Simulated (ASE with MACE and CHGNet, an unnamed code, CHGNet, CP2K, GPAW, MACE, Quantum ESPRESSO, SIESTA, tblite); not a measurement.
## Random packing of Na45P55 (at. %) (65 atoms) in machine-learned potentials

How do the settings of machine-learned potentials change the result for random packing of Na45P55 (at. %) (65 atoms)? A plane-wave run serves as the yardstick.

Program: ASE with MACE and CHGNet. Level of theory: the method is named at each step. Results are calculated unless marked as measured.

### 1. Set-up

The cell holds 65 atoms: 29 Na and 36 P. Cell: a = 11.120 Å, b = 11.120 Å, c = 11.120 Å, α = 90.0°, β = 90.0°, γ = 90.0°. 65 atoms (29 Na, 36 P) packed at random in a cube at 2.15 g/cm³ and pushed apart as soft spheres; a start for melting by ab initio MD, not an equilibrated structure. Then every atom was moved at random, 0.05 Å r.m.s. a Cartesian component.

The yardstick, on the same geometry:

- method: Kohn-Sham DFT, PBE, PAW, plane waves (unnamed code); cutoff 420 eV, Γ point, fermi-dirac smearing of 0.05 eV; PAW set soft_2
- r.m.s. force component: 0.7795 eV/Å
- longest force: 2.919 eV/Å
- pressure: 3.044 GPa
- SCF cycles: 11
- time: 18 s on 4 threads of Arm Neoverse V1, shared host
- CPU time: 66 s

### 2. MACE MP-0b2 small potential

Method: machine-learned interatomic potential MACE MP-0b2 small, trained on PBE(+U) plane-wave data.

File run.py:

```python
import numpy as np
from ase.io import read
import mlip  # loads the published weights by name

atoms = read("structure.xyz")
atoms.calc = mlip.calc("mace-mp-0b2-small")
energy = atoms.get_potential_energy()
forces = atoms.get_forces()
print(f"energy {energy:.6f} eV")
print("forces (eV/A)")
for i, (a, f) in enumerate(zip(atoms, forces)):
    print(f"{i:4d} {a.symbol:2s} {f[0]:10.5f} {f[1]:10.5f} {f[2]:10.5f}")
stress = -atoms.get_stress(voigt=False) * 160.21766
print("stress (GPa, compression positive)")
for row in stress:
    print(" ".join(f"{x:10.4f}" for x in row))
```

File structure.xyz:

```xyz
65
Lattice="11.11950 0.00000 0.00000 0.00000 11.11950 0.00000 0.00000 0.00000 11.11950" Properties=species:S:1:pos:R:3 pbc="T T T"
Na 10.77546 8.66354 0.47436
Na 4.80418 0.28655 6.80591
Na 10.49369 0.71209 0.35471
Na 2.33509 11.10126 2.16808
Na 6.15253 8.28036 2.13061
Na 8.01694 3.42447 10.89188
Na 9.86366 3.52210 8.49886
Na 4.56611 3.46317 2.04855
Na 1.15910 9.09842 4.27245
Na 1.43909 1.41785 8.24389
Na 2.20689 0.71587 5.07561
Na 9.02459 1.89209 2.48043
Na 4.08453 9.97786 4.13523
Na 5.32224 3.83589 10.53195
Na 8.00871 0.22795 5.54429
Na 0.44133 2.01986 3.46072
Na 10.70152 0.11108 5.13499
Na 3.57692 10.67550 10.77135
Na 4.05517 7.50911 5.19181
Na 6.59119 8.92518 5.38328
Na 0.30301 6.49034 3.71013
Na 5.84497 5.57721 5.78347
Na 1.46355 9.92838 6.97871
Na 3.42670 8.61583 1.62489
Na 10.04725 10.36871 2.62543
Na 9.41166 7.61441 9.42500
Na 1.45465 9.44946 9.69520
Na 7.80922 0.19593 0.45267
Na 7.12437 3.96110 3.06287
P 5.52750 9.10743 9.99721
P 2.34666 2.68625 10.42620
P 5.12509 0.85298 2.53636
P 5.50237 7.84103 7.36044
P 7.76241 3.27925 5.57042
P 7.38035 6.04089 8.95531
P 10.06493 10.11541 9.52452
P 8.39467 1.25150 8.73659
P 7.85393 8.73448 0.12843
P 10.76078 3.60761 5.85620
P 4.81007 1.18968 9.33382
P 3.39756 2.45819 6.80725
P 8.56524 7.93287 3.82622
P 2.97791 4.50462 9.58156
P 1.99384 2.43473 1.43886
P 8.27502 5.70530 6.56473
P 10.20981 4.23442 3.07365
P 4.93672 5.10819 8.33540
P 3.70391 9.50006 8.43281
P 5.14288 2.07412 5.00544
P 2.91442 4.63416 6.51225
P 8.23054 6.25717 2.47131
P 7.46497 10.28787 3.31784
P 4.07596 5.42865 3.77752
P 1.36014 5.56475 0.64004
P 10.35893 0.13633 7.78621
P 6.60654 2.04710 6.98749
[... 5 atom lines left out ...]
P 10.00344 6.23726 0.87221
P 5.42609 5.73333 1.46911
P 1.72052 6.44420 6.07314
P 2.28028 4.52797 2.62965
```

The run is started by

```sh
$ OMP_NUM_THREADS=1 python run.py > output.txt
```

Output:

```text
energy -214.550156 eV
forces (eV/A)
   0 Na    0.46971   -0.22373    0.43919
   1 Na   -0.20749   -1.63129    0.51013
   2 Na    1.16894    0.76740   -0.80886
   3 Na   -0.33241    0.38896    0.06024
   4 Na   -0.08621    0.10621    0.07582
   5 Na   -0.00973    0.44373   -0.29930
   6 Na   -0.96705   -0.76054    0.30482
   7 Na   -0.27621   -1.90571    0.20350
   8 Na   -0.04161   -0.79807   -0.06389
   9 Na    0.39707    0.60540    0.37431
  10 Na    0.99471    1.08404    0.08626
  11 Na   -0.88376    0.38623    0.56071
  12 Na    0.95230    0.69164   -0.14484
  13 Na    0.35333   -0.38238    0.12698
  14 Na   -0.02164    0.55583    0.87947
  15 Na    0.23471    1.00760   -0.05413
  16 Na   -0.84754    0.18797    0.59737
  17 Na    0.02562    0.67299    0.76248
  18 Na   -0.87396    0.15356    0.27849
  19 Na    0.90916   -0.22932    0.11715
  20 Na   -0.25943   -0.14402   -0.59923
  21 Na   -0.27010   -0.59472   -0.21385
  22 Na    0.56098   -0.57900    0.05037
  23 Na    0.03581   -1.35160   -0.06354
[...]
57 P     1.11166    1.16215    1.47147
  58 P     0.56814    0.19685    0.36158
  59 P    -0.11170   -1.13638   -1.03098
  60 P     0.18421    0.89273   -1.48373
  61 P     0.03734   -1.21665    0.79545
  62 P     0.00325    0.72788    1.60781
  63 P    -1.13899    0.41661    1.25370
  64 P    -1.12680    0.62331   -0.24485
stress (GPa, compression positive)
    1.4173     0.9064    -0.3606
    0.9064     3.0478    -0.4068
   -0.3606    -0.4068     1.4548
```

Banners, paths, timers and routine set-up lines are dropped from the logs unmarked, and long logs keep their key lines alone; longer cuts are marked.

Against the reference:

```yaml
r_m_s_force_component: 0.7796 eV/Å
r_m_s_difference_of_force_components: 274 meV/Å
longest_difference_of_force_vectors: 1161 meV/Å
force_difference_over_r_m_s_force: 35.15 %
slope_of_forces_against_the_reference_s: 0.9384
correlation_of_force_components: 0.9382
pressure: 1.973 GPa
pressure_difference: -1.071 GPa
```

Length of the force difference by element (eV/Å):

```
element  atoms  mean  most
     Na     29  0.26  0.67
      P     36  0.53   1.2
```

Local excerpt of 11 atoms (numbers count through the whole input) about P35, which bears the longest force; x, y, z are measured from there.

```csv
atom,x,y,z,distance (Å),Fx,Fy,Fz (eV/Å)
P35,0.00,0.00,0.00,0.00,-1.27,-1.24,-2.42
P45,0.89,-0.34,-2.39,2.57,0.74,-0.84,2.00
Na26,2.03,1.57,0.47,2.61,-0.17,-0.61,-0.26
P47,-2.44,-0.93,-0.62,2.69,-0.50,1.24,-0.50
P33,-1.88,1.80,-1.59,3.05,-0.62,-0.03,2.72
Na6,0.64,-2.62,1.94,3.32,-0.01,0.44,-0.30
Na14,-2.06,-2.20,1.58,3.40,0.35,-0.38,0.13
Na22,-1.54,-0.46,-3.17,3.55,-0.27,-0.59,-0.21
Na7,2.48,-2.52,-0.46,3.57,-0.97,-0.76,0.30
P38,0.47,2.69,2.29,3.57,-0.43,-0.14,-0.81
P61,3.48,-0.30,-0.85,3.59,0.18,0.89,-1.48
```

Atoms are counted from 1 here, from 0 in the log.

Forces lie 35 % from the reference's.

### 3. MACE MPA-0 medium potential

Method: machine-learned interatomic potential MACE MPA-0 medium, trained on PBE(+U) plane-wave data.

Changes to run.py since step 2:

```diff
@@ -5,3 +5,3 @@
 atoms = read("structure.xyz")
-atoms.calc = mlip.calc("mace-mp-0b2-small")
+atoms.calc = mlip.calc("mace-mpa-0-medium")
 energy = atoms.get_potential_energy()
```

structure.xyz is that of step 2.

Output:

```text
energy -205.701613 eV
forces (eV/A)
   0 Na    0.49425   -0.24247    0.65794
   1 Na    0.11590   -1.37215    0.45534
   2 Na    1.02438    0.67112   -0.73767
   3 Na   -0.18282    0.04469    0.07174
   4 Na   -0.02605   -0.21245   -0.21387
   5 Na   -0.19787    0.50379   -0.43535
   6 Na   -0.18129   -0.25500    0.12174
   7 Na    0.10677   -1.61978    0.05452
   8 Na   -0.19938   -0.94586   -0.07621
   9 Na    0.26478    0.72805    0.35039
  10 Na    0.83471    0.92818   -0.03792
  11 Na   -0.83790    0.22412    0.67126
  12 Na    0.80121    0.56648    0.08724
  13 Na    0.27437   -0.41322    0.15539
  14 Na    0.07006    0.65340    0.97696
  15 Na    0.33530    0.77928    0.19541
  16 Na   -0.75935    0.24238    0.32365
  17 Na    0.06077    0.63986    1.06698
  18 Na   -0.90660    0.27936    0.41962
  19 Na    0.81837   -0.17520    0.18781
  20 Na   -0.34275   -0.07750   -0.11838
  21 Na   -0.21559   -1.04918   -0.23957
  22 Na    0.66767   -0.27839   -0.11458
  23 Na   -0.00963   -1.19584   -0.06034
[...]
57 P     0.88807    1.25114    1.19205
  58 P    -0.11692   -0.03298   -0.25420
  59 P    -0.24203   -1.63885   -0.87943
  60 P     0.36631    0.70552   -1.03616
  61 P    -0.53342   -1.31640    0.55939
  62 P    -0.01310    1.01133    1.16166
  63 P    -0.76973    0.06949    0.87893
  64 P    -1.02318    0.78040    0.06710
stress (GPa, compression positive)
    2.4755     0.8194    -0.1838
    0.8194     3.9926    -0.3388
   -0.1838    -0.3388     2.2773
```

Numbers from this run, and their distance from the reference:

| Property | Result |
| --- | --- |
| r.m.s. force component | 0.7884 eV/Å |
| r.m.s. difference of force components | 188 meV/Å |
| longest difference of force vectors | 632.4 meV/Å |
| force difference over r.m.s. force | 24.12 % |
| slope of forces against the reference's | 0.9824 |
| correlation of force components | 0.9713 |
| pressure | 2.915 GPa |
| pressure difference | -0.1293 GPa |

Against the first run (35 %), the force difference from the reference is 24 %.

### 4. CHGNet 0.3.0 potential

Method: machine-learned interatomic potential CHGNet 0.3.0, trained on PBE(+U) plane-wave data.

Changes to run.py since step 3:

```diff
@@ -5,3 +5,3 @@
 atoms = read("structure.xyz")
-atoms.calc = mlip.calc("mace-mpa-0-medium")
+atoms.calc = mlip.calc("chgnet-0.3.0")
 energy = atoms.get_potential_energy()
```

structure.xyz is that of step 3.

Output:

```text
CHGNet v0.3.0 initialized with 412,525 parameters
CHGNet will run on cpu
energy -214.646988 eV
forces (eV/A)
   0 Na    0.69517   -0.47506    1.00515
   1 Na    0.13347   -2.11746    0.51998
   2 Na    1.23246    0.72127   -0.92795
   3 Na   -0.12524    0.16070   -0.52027
   4 Na   -0.02415   -0.18164   -0.09739
   5 Na   -0.42047    0.47076   -0.29972
   6 Na   -0.50485   -1.03228    0.20711
   7 Na   -0.16355   -1.64234   -0.08421
   8 Na   -0.32482   -1.53326    0.06536
   9 Na    0.06718    0.52411    0.49110
  10 Na    1.15314    1.67756    0.27622
  11 Na   -1.05133    0.11641    0.61379
  12 Na    1.31234    0.56747    0.10216
  13 Na    0.14331   -0.39375    0.09871
  14 Na   -0.04563    0.66896    0.99536
  15 Na    0.19454    1.01941    0.34927
  16 Na   -1.05479    0.47014    0.55647
  17 Na   -0.20986    0.76541    1.18240
  18 Na   -0.83174    0.25409    0.30994
  19 Na    0.69796   -0.12420    0.25502
  20 Na   -0.24477   -0.19941   -0.09937
  21 Na    0.27060   -0.84134   -0.07134
  22 Na    0.70740   -0.15522   -0.27947
  23 Na    0.03132   -1.40541   -0.06280
[...]
57 P     1.06834    1.79573    2.27024
  58 P     0.71665   -0.13417    0.29096
  59 P    -0.61632   -1.88131   -1.28833
  60 P     0.57007    1.32556   -1.66944
  61 P    -0.23126   -1.91780    0.96342
  62 P    -0.52711    0.78914    2.21274
  63 P    -1.22678    0.64419    0.86556
  64 P    -1.09518    0.43785   -0.62841
stress (GPa, compression positive)
    2.9016     0.9094    -0.0079
    0.9094     3.9421    -0.2902
   -0.0079    -0.2902     2.4016
```

Numbers from this run, and their distance from the reference:

| Quantity | Value |
| --- | --- |
| r.m.s. force component | 0.9482 eV/Å |
| r.m.s. difference of force components | 357.9 meV/Å |
| longest difference of force vectors | 1400 meV/Å |
| force difference over r.m.s. force | 45.92 % |
| slope of forces against the reference's | 1.134 |
| correlation of force components | 0.9326 |
| pressure | 3.082 GPa |
| pressure difference | 0.0374 GPa |

Against the first run (35 %), the force difference from the reference is 46 %.

### 5. The ladder

Differences are against the plane-wave reference, forces as r.m.s. over components; share is that over the reference's r.m.s. force, slope the least-squares factor from reference forces to these. Total energies of different programs have different zeros and aren't compared.

| run | Δ force, r.m.s. (meV/Å) | share (%) | slope | Δ pressure (GPa) | cores | CPU time | memory (GiB) |
| --- | --- | --- | --- | --- | --- | --- | --- |
| reference | - | - | - | - | 4 | 66 s | 1.4 |
| MACE MP-0b2 small potential | 274 | 35.2 | 0.938 | -1.07 | 1 | - | - |
| MACE MPA-0 medium potential | 188 | 24.1 | 0.982 | -0.129 | 1 | - | - |
| CHGNet 0.3.0 potential | 358 | 45.9 | 1.134 | 0.0374 | 1 | - | - |

CPU time is summed over cores on a shared host, where runs went side by side, so it is rough. Memory under MPI is the largest rank's times the ranks.

### 6. What came out

| Property | Result |
| --- | --- |
| nearest in forces | MACE MPA-0 medium potential, 24 % |

In words: Machine-learned potentials differ by 24 % (MACE MPA-0 medium potential) to 46 % (CHGNet 0.3.0 potential); they were trained on other programs' data. The electron count is odd in unnamed-code plane waves (reference), and they have no spin polarisation, so the unpaired electron is spread evenly over both spins. Machine-learned potentials mimic data converged in k, so the reference's own k-point error enters their differences. The reference's pressure of 3.0 GPa belongs to a cell and atoms that aren't relaxed at this level. The electron count is odd and the run has no spin polarisation, so levels at the top are partly filled by construction. The electronic-structure runs sample only Γ, in a cell whose shortest periodic width is 11 Å, which is coarse for a cell with partly filled levels.

[Also dropped from logs without a mark: logging warnings of Python, and SIESTA's first energy breakdown and zero terms.]

[Logs are printed without paths, hosts, clocks, repeated set-up lines and the standing remarks that a program may print on its own settings, such as how far it seeks lower states.]

[Hosts, paths, dates, database ids (printed as entryN), source tags and the programs' standing remarks are cut or masked in the printed files.]

[This study's Quantum ESPRESSO runs used version 7.5.]
